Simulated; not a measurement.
# MgS(001) slab, 2 layers: vibrational entropy S against temperature, fitted and tested on a withheld row

System: MgS(001) slab, 2 layers, 2 Mg and 2 S in the cell. Cell as run: a = 3.588, b = 3.588, c = 29.000 Å, angles 90.0, 90.0, 90.0°, 4 atoms. From the study “MgS(001) slab, 2 layers: phonons and vibrational spectra”.

Method: DFT PBE, scalar-relativistic, plane waves, PAW. Settings shared by all rows: cutoff 420 eV, 8×8×1 k-mesh, 4×4×1 q-mesh, fixed occupations. Values taken over the cell's volume include its vacuum. The program's warnings: phonon interpolation lacks quadrupole term and symmetry narrowed by fft grid. Without the field, the optical modes at Γ span 133 to 333 cm⁻¹. In a sheet or slab the interpolated bending branch near Γ is rough, since the rotational sum rule isn't imposed. The starting cell was built on a prototype and not taken from a measurement. These are harmonic frequencies at zero temperature: anharmonic shifts, linewidths and thermal expansion are left out.

Harmonic thermodynamic functions per atom, from the density of states. Interpolated from a 4×4×1 q mesh.

Computed values, one withheld:

```tsv
temperature (K)	vibrational entropy S (J/mol-atom/K)
0	0.00
100	6.81
200	18.05
300	26.70
400	?
500	38.62
600	43.02
700	46.78
800	50.05
900	52.95
1000	55.55
```

**Question.** Choose a law, fit it, and give the withheld vibrational entropy S (temperature = 400 K).

**Law.** At high temperature the harmonic entropy is S = 3R [ln(T/θ₀) + 1] + b/T², with kθ₀ the geometric mean of ħω, so S − 3R ln T is a straight line in 1/T² (3R = 24.943 J/(mol K), T in K). Only rows from 300 K up are used. In symbols, S − 3R ln T = c0 + c1 (10⁴/T²), with vibrational entropy S in J/mol-atom/K.

**Fit.** Least squares on 7 rows: the means are 0.0338953 for 10⁴/T² and -116.471 for S − 3R ln T; the sums about the means are Sxx = 0.00758787 and Sxy = 0.088587. So c1 = Sxy/Sxx = 11.6748 and c0 = -116.471 − c1 × 0.0338953 = -116.867.

```tsv
temperature (K)	10⁴/T²	S − 3R ln T	computed	fit	computed − fit
300	0.11111	-115.5717	26.70	26.702	-0.002
500	0.04	-116.3935	38.62	38.613	0.007
600	0.027778	-116.5412	43.02	43.018	0.002
700	0.020408	-116.6262	46.78	46.777	0.003
800	0.015625	-116.6869	50.05	50.052	-0.002
900	0.012346	-116.7249	52.95	52.952	-0.002
1000	0.01	-116.7529	55.55	55.553	-0.003
```

The intercept is 3R (1 − ln θ₀), so θ₀ = exp(1 − c0/3R) = 295 K, or 205 cm⁻¹.

**Prediction.** At temperature = 400 K, 10⁴/T² = 0.0625, the fit gives S − 3R ln T = -116.1373, so the law predicts 33.310 J/mol-atom/K. The computed value is 33.32 J/mol-atom/K, 0.010 above the prediction (under 0.1 % of it). The row lies between fitted rows, so this is an interpolation.

The run (DFPT phonons, PBE, MgS, 4 atoms, k-mesh 8×8×1, cutoff 420 eV, q-mesh 4×4×1) took 3.6 min on 8 threads of Arm Neoverse V1, shared host.

[Logs are printed without paths, hosts, clocks, repeated set-up lines and the standing remarks that a program may print on its own settings, such as how far it seeks lower states.]

[Hosts, paths, dates, database ids (printed as entryN), source tags and the programs' standing remarks are cut or masked in the printed files.]
